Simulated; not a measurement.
# SnH5CN2Cl3 (CH(NH2)2SnCl3): a band-gap study from PBE to G0W0 at the band limit, part 3 of 3

Wanted: the gap of SnH5CN2Cl3 (CH(NH2)2SnCl3) by functionals, hybrids and G0W0, carried to the basis limit, with what remains uncertain.

Density functionals, hybrids, G0W0, plane waves, PAW. Known limits of the many-body steps: not at the basis limit; no spin-orbit coupling.

So far. Step 7 (Dielectric tensor): One over ε∞ averages 0.28, near the quarter of exact exchange in PBE0. Step 8 (G0W0, 4×4×4 mesh, 164 empty bands, screening to 52 eV …): The gap on the mesh goes from 2.37 eV to 3.67 eV, a correction of +1.30 eV. Between the two edge states, bare exchange in place of the xc potential would open the gap by 5.63 eV, and correlation takes back 4.33 eV.

The structure was built from a prototype and need not be the compound's stable phase.

In doubt: masses and optical values from hybrid runs of this build are listed as unsure (step 10), which bears on the screening that GW takes from such a start.

## (9) G0W0, 4×4×4 mesh, 651 empty bands, screening to 130 eV, PAW set soft_1 files

Level of this step: G0W0 on PBE, plane waves, PAW; PAW set soft_1.

Another rung: the empty bands reach about as high as the screening cutoff, so the two stay in balance.

input.yaml reads:

```yaml
crystal:
  lattice:
    - [5.7495448321, 0.0614553157, 0.5447128158]
    - [0.0614553157, 5.9088202652, -0.0666377089]
    - [0.5447128158, -0.0666377089, 5.7481586069]
  atoms:
    - { symbol: C, position: [-0.0189059328, 0.9436820466, 0.0178882993] }
    - { symbol: H, position: [-0.0737775816, 0.7742508549, 0.0712310994] }
    - { symbol: "N", position: [0.8814618376, 0.0396557453, 0.8574399153] }
    - { symbol: "N", position: [0.1418197887, 0.0378510038, 0.1189453882] }
    - { symbol: H, position: [0.7615626863, 0.9546566502, -0.2185394962] }
    - { symbol: H, position: [0.2164826987, 0.9514571223, 0.2385203937] }
    - { symbol: H, position: [0.9296576348, 0.1951346974, 0.7904406074] }
    - { symbol: H, position: [0.2101028628, 0.1931330491, 1.0718434576] }
    - { symbol: Sn, position: [0.4856819093, 0.4914066488, 0.5142706067] }
    - { symbol: Cl, position: [0.4386582902, 0.5018149019, -0.0293362885] }
    - { symbol: Cl, position: [0.496771532, -0.070419092, 0.5038700487] }
    - { symbol: Cl, position: [0.0293323699, 0.5028959437, 0.5604372443] }
kpoints:
  mp_grid: { grid: [4, 4, 4] }
hamiltonian:
  xc: pbe
  pseudopotentials: { kind: paw, paw: { folder: soft_1 } }
scf:
  occupations: { method: fixed }
gw:
  n_empty_bands: 651
  ecut_chi: 130.0
  qp_bands: [v4, c4]
  qp_kpoints: band_edges
  screening: { model: contour_deformation }
```

Command:

```console
dft run input.yaml --threads 2 --pin off --max-ram 92160MiB --backend cuda --events-out ev --progress --plain --runs-dir out --devices 1 --max-vram 13GiB
```

Numbers of over 12 decimals in the logs are rounded to 6 here.

The log of the run:

```text
GPUs: using 1 of 1 available (devices: 1).
[...]
GPU FFT provider: cuFFT
GPU libraries: cuBLAS 13.8.2, cuFFT 12.4.0, cuSOLVER 12.3.4
Crystal: 12 atoms, lattice volume = 193.477 Å³
Basis set: ecut = 420 eV, 3783 PW (Γ)
Bands: 39, of which v1, the nominal top of the filled ones, is band 27 counted from 1 (26 counted from 0)
Symmetry: 1 space group operations
[...]
k-points: 36 of 64 (time reversal used)
[...]
GPU buffer pool allocated for 64000 grid points (all kernels)
[...]
SCF iter   1: F=—  HF=-10370.796062 eV  |F-HF|=—  |Δ(HF+E_count)|=         —  Δρ=7.29e-2  dr2=9.20e0  ethr=3.10e-3  ⟨swp⟩=5.0  Hψ=5264  notcnv=0  defer=343
[...]
SCF iter  10: F=-10367.849918 eV  HF=-10367.849918 eV  |F-HF|=1.02e-8  |Δ(HF+E_count)|=   6.17e-9  Δρ=3.91e-6  dr2=2.94e-8  ethr=1.85e-10  ⟨swp⟩=3.4  Hψ=2957  notcnv=0
SCF 1 converged in 10 iterations: F = -10367.849918 eV  dr2 = 2.94e-8
[...]
G₀W₀ screening: q 1/36
[... further progress lines ...]
SCF converged after 10 iterations
Free energy (F): -10367.849918 eV
[...]
Internal energy: -10367.849918 eV  (E = F + TS)
E sigma→0 (E₀):  -10367.849918 eV
Fermi energy:    2.238069 eV
[...]
--- Band table (eV; the first three rows and the last of 36) ---
  k-point 0: bands = [... 23 lower, 0.0997, 0.1720, 0.2095, 0.6221, 5.6210, 6.7098, 7.4040, 7.7683, ... 8 higher]
  k-point 1: bands = [... 23 lower, 0.0698, 0.1876, 0.2942, 0.7522, 5.6132, 6.3285, 7.1633, 7.4681, ... 8 higher]
  k-point 2: bands = [... 23 lower, 0.0936, 0.2116, 0.3781, 1.0846, 5.3501, 5.6007, 7.1382, 7.5067, ... 8 higher]
  k-point 35: bands = [... 23 lower, 0.3018, 0.4067, 0.4948, 2.2381, 4.6061, 4.8349, 5.1764, 5.5979, ... 8 higher]
[...]
0    24      0.0997   -20.5840     3.0528   -16.1971  0.7415    -1.2846    -1.2344  root
     0    25      0.1720   -20.5648     3.1132   -16.0798  0.7414    -1.2530    -1.1999  root
     0    26      0.2095   -20.5905     3.0972   -16.1319  0.7424    -1.2040    -1.1520  root
     0    27      0.6221   -20.1537     2.6628   -16.2344  0.7454    -0.6775    -0.6343  root
     0    28      5.6210    -8.8692    -4.0434   -14.5035  0.7871     7.2610     7.2119  root
     0    29      6.7098    -5.0794    -3.5696    -9.2556  0.8182     7.3225     7.3164  root
     0    30      7.4040    -7.7810    -4.0655   -12.4925  0.7637     8.0626     8.0498  root
     0    31      7.7683    -9.1116    -4.3610   -14.1909  0.7453     8.5075     8.4865  root
     1    24      0.0698   -20.5382     3.0669   -16.1230  0.7425    -1.3292    -1.2785  root
     1    25      0.1876   -20.5796     3.0639   -16.1670  0.7425    -1.2119    -1.1612  root
     1    26      0.2942   -20.7705     2.9910   -16.4252  0.7493    -1.1069    -1.0602  root
     1    27      0.7522   -19.6497     2.3158   -16.1384  0.7506    -0.4801    -0.4433  root
     1    28      5.6132    -8.9533    -4.0431   -14.5892  0.7867     7.2552     7.2060  root
     1    29      6.3285    -8.1674    -3.7241   -12.4998  0.7832     6.9448     6.9367  root
     1    30      7.1633    -6.1885    -3.7960   -10.6393  0.7965     7.8269     7.8182  root
     1    31      7.4681    -8.0595    -4.1334   -12.8680  0.7628     8.1582     8.1432  root
     2    24      0.0936   -20.5827     3.0643   -16.1683  0.7430    -1.3068    -1.2565  root
     2    25      0.2116   -20.5205     3.0708   -16.1047  0.7415    -1.1846    -1.1333  root
     2    26      0.3781   -20.9269     2.9233   -16.6672  0.7531    -1.0010    -0.9583  root
     2    27      1.0846   -18.9900     1.6864   -16.2290  0.7605    -0.0153     0.0100  root
     2    28      5.3501    -8.4276    -3.5364   -12.5487  0.7919     5.9406     5.9348  root
     2    29      5.6007    -8.9979    -4.0327   -14.6168  0.7866     7.2356     7.1869  root
     2    30      7.1382    -7.5751    -3.9785   -12.1909  0.7703     7.7857     7.7754  root
     2    31      7.5067    -8.5426    -4.1774   -13.4142  0.7600     8.2172     8.2008  root
[...]
35    24      0.3018   -20.7381     3.0182   -16.3752  0.7453    -1.0908    -1.0429  root
    35    25      0.4067   -20.8168     3.0587   -16.3962  0.7440    -1.0048    -0.9551  root
    35    26      0.4948   -20.7548     2.9901   -16.4358  0.7444    -0.8810    -0.8340  root
    35    27      2.2381   -17.4425     0.7881   -15.6927  0.7783     1.2623     1.2764  root
    35    28      4.6061    -7.3295    -3.3665   -11.2116  0.8013     5.1257     5.1218  root
    35    29      4.8349    -7.9998    -3.4095   -11.9275  0.7981     5.3570     5.3530  root
    35    30      5.1764    -8.6394    -3.5322   -12.8104  0.7985     5.8216     5.8152  root
    35    31      5.5979    -8.9208    -4.0284   -14.4850  0.7869     7.1792     7.1337  root
```

Elapsed: 4.8 min, on 1 × NVIDIA H100 80GB HBM3 (shared by 6 runs) with 2 threads of AMD EPYC 7R13 (Zen 3), shared host; peak memory 5.1 GiB.

Numbers from this step:

| Quantity | Value |
| --- | --- |
| bands summed | 678 |
| RPA ε∞ on this mesh (eigenvalues) | 3.056, 3.542, 3.822 |
| plane waves in the screening matrix | 653 |
| q-points in the mesh | 64 |
| G0W0 gap on the mesh | 3.845 eV |
| k of the valence top | -0.5, -0.5, -0.5 |
| k of the conduction bottom | -0.5, -0.5, -0.5 |
| starting gap on the mesh | 2.368 eV |
| Z at the valence top | 0.7783 |
| Z at the conduction bottom | 0.8013 |
| least direct G0W0 gap on the computed points | 3.845 eV |

Against the run with 4×4×4 mesh, 164 empty bands, screening to 52 eV, PAW set soft_1 files, the gap moves by +0.18 eV.

Limits: finite bands, cutoff and mesh; no spin-orbit coupling. v1 is the top filled band, c1 the lowest empty one. The levels before and after the correction (eV, zero at the valence-band top of each column):

```csv
,conduction bottom,valence top
Kohn-Sham,2.37,0.00
G0W0,3.85,0.00
```

```
                         level  occupation  energy (eV)
Kohn-Sham  (-0.5 -0.5 -0.5) v4           2       -1.936
Kohn-Sham  (-0.5 -0.5 -0.5) v3           2       -1.831
Kohn-Sham  (-0.5 -0.5 -0.5) v2           2       -1.743
Kohn-Sham  (-0.5 -0.5 -0.5) v1           2        0.000
Kohn-Sham  (-0.5 -0.5 -0.5) c1           0        2.368
Kohn-Sham  (-0.5 -0.5 -0.5) c2           0        2.597
Kohn-Sham  (-0.5 -0.5 -0.5) c3           0        2.938
Kohn-Sham  (-0.5 -0.5 -0.5) c4           0        3.360
     G0W0  (-0.5 -0.5 -0.5) v4           2       -2.319
     G0W0  (-0.5 -0.5 -0.5) v3           2       -2.232
     G0W0  (-0.5 -0.5 -0.5) v2           2       -2.110
     G0W0  (-0.5 -0.5 -0.5) v1           2        0.000
     G0W0  (-0.5 -0.5 -0.5) c1           0        3.845
     G0W0  (-0.5 -0.5 -0.5) c2           0        4.077
     G0W0  (-0.5 -0.5 -0.5) c3           0        4.539
     G0W0  (-0.5 -0.5 -0.5) c4           0        5.857
```

The parts of the quasiparticle energy at the two band edges (eV; QP = start + Σx + Σc − Vxc):

| run | edge | start | Σx | Σc | Vxc | Z | QP |
| --- | --- | --- | --- | --- | --- | --- | --- |
| 191 bands | valence top | 2.24 | -17.44 | 1.26 | -15.69 | 0.78 | 1.75 |
| 191 bands | conduction bottom | 4.61 | -7.33 | -3.07 | -11.21 | 0.80 | 5.42 |
| 678 bands | valence top | 2.24 | -17.44 | 0.79 | -15.69 | 0.78 | 1.28 |
| 678 bands | conduction bottom | 4.61 | -7.33 | -3.37 | -11.21 | 0.80 | 5.12 |

## (10) G0W0@HSE06, 4×4×4 mesh, 302 empty bands, screening to 78 eV, PAW set soft_1 files

One-shot GW remembers its start. Another functional's orbitals and levels show by how much. Bands and cutoff are not those of the step before, so part of the change comes from them.

This step: G0W0 on HSE06, plane waves, PAW; PAW set soft_1.

Changes to input.yaml since step 9:

```diff
@@ -21,3 +21,3 @@
 hamiltonian:
-  xc: pbe
+  xc: hse06
   pseudopotentials: { kind: paw, paw: { folder: soft_1 } }
@@ -26,4 +26,4 @@
 gw:
-  n_empty_bands: 651
-  ecut_chi: 130.0
+  n_empty_bands: 302
+  ecut_chi: 78
   qp_bands: [v4, c4]
```

The log of the run:

```text
GPUs: using 1 of 1 available (devices: 1).
[...]
GPU FFT provider: cuFFT
GPU libraries: cuBLAS 13.8.2, cuFFT 12.4.0, cuSOLVER 12.3.4
Crystal: 12 atoms, lattice volume = 193.477 Å³
Basis set: ecut = 420 eV, 3783 PW (Γ)
Bands: 39, of which v1, the nominal top of the filled ones, is band 27 counted from 1 (26 counted from 0)
Symmetry: 1 space group operations
[...]
k-points: 36 of 64 (time reversal used)
[...]
0    30      7.8715    -7.2848    -3.5592   -11.4708  0.8047     8.5061     8.4984  root
     0    31      8.2991    -8.6631    -3.7809   -13.1624  0.7885     9.0292     9.0174  root
[...]
35    28      4.8848    -6.9938    -3.0515   -10.6156  0.8307     5.4585     5.4550  root
    35    29      5.1197    -7.6326    -3.0924   -11.3277  0.8279     5.7263     5.7223  root
    35    30      5.5241    -8.2563    -3.1698   -12.0957  0.8294     6.1987     6.1937  root
    35    31      6.2160    -8.4225    -3.4202   -13.3196  0.8250     7.7194     7.6928  root
[key lines of the parts left out:]
Free energy (F): -10373.834483 eV
Fermi energy:    1.797603 eV
```

Elapsed: 2.3 min, on 1 × NVIDIA H100 80GB HBM3 (shared by 6 runs) with 2 threads; peak memory 3 GiB.

This step gave:

| Item | Value |
| --- | --- |
| bands summed | 329 |
| RPA ε∞ on this mesh (eigenvalues) | 2.642, 2.981, 3.200 |
| plane waves in the screening matrix | 299 |
| G0W0 gap on the mesh | 4.172 eV |
| k of the valence top | -0.5, -0.5, -0.5 |
| k of the conduction bottom | -0.5, -0.5, -0.5 |
| starting gap on the mesh | 3.087 eV |
| least direct G0W0 gap on the computed points | 4.172 eV |

Against the run with 4×4×4 mesh, 651 empty bands, screening to 130 eV, PAW set soft_1 files on PBE, the gap moves by +0.33 eV, while the start moved by +0.72 eV.

## (11) The ladder

Times are wall times on 1 × NVIDIA H100 80GB HBM3 (shared by 6 runs) with 2 threads of AMD EPYC 7R13 (Zen 3), shared host, good to a factor of about two. G0W0 rows are gaps on the mesh, lowered by the amount that the mesh misses the start's edges, a rough step that assumes the same correction there.

| level | gap (eV) | least direct gap (eV) | time |
| --- | --- | --- | --- |
| PBE | 2.37 | 2.37 | 10 s |
| PBE+SOC | 2.26 | 2.26 | 11 s |
| HSE06 | 3.09 | 3.09 | 50 s |
| HSE06+SOC | 3.05 | 3.05 | 32 s |
| G0W0@PBE (164 empty bands) | 3.67 | - | 67 s |
| G0W0@PBE (651 empty bands) | 3.85 | - | 4.8 min |
| G0W0@HSE06 (302 empty bands) | 4.17 | - | 2.3 min |

## (12) Adding up the best estimate

```csv
term,eV,running total (eV)
"G0W0 on the mesh, top rung",3.845,3.845
"to the limit, by a line in one over the bands through the two top rungs",+0.069,3.914
"spin-orbit change, from PBE",−0.111,3.803
```

## (13) What came out

```yaml
pbe_gap: 2.37 eV, direct
hse06: 3.09 eV
g0w0_top_rung_on_the_mesh: 3.85 eV
best_estimate_g0w0_pbe_with_spin_orbit_change: 3.80 eV
gw_settings_of_the_top_rung: 4×4×4 mesh, 651 empty bands, screening to 130 eV, PAW set soft_1 files
known_limits: one-shot GW, static lattice; one k mesh, untested
```

In words: The best estimate for G0W0@PBE is 3.80 eV, direct on the mesh, against 2.26 eV at the start (both with spin-orbit coupling). The limit rests on the two highest rungs, unchecked by another pair. Among the functionals HSE06 comes nearest: −0.83 eV from the estimate without its spin-orbit term (3.91 eV). The RPA ε∞ on the GW mesh averages 3.5 against 3.6 from perturbation theory, which takes a denser mesh of its own and holds the xc response as well. All runs took 14 min, 61 % of it in G0W0.

[Paths, hosts, dates, memory and timing lines, banners, echoed tables and standing remarks are left out of the program output.]

[Logs are printed without paths, hosts, clocks, repeated set-up lines and the standing remarks that a program may print on its own settings, such as how far it seeks lower states.]

[Runs of the session that timed out or met a known fault of the program may be left out.]

[Cells called generated may have been cut or substituted from an entry of the Crystallography Open Database or the Materials Project.]

[Hosts, paths, dates, database ids (printed as entryN), source tags and the programs' standing remarks are cut or masked in the printed files.]
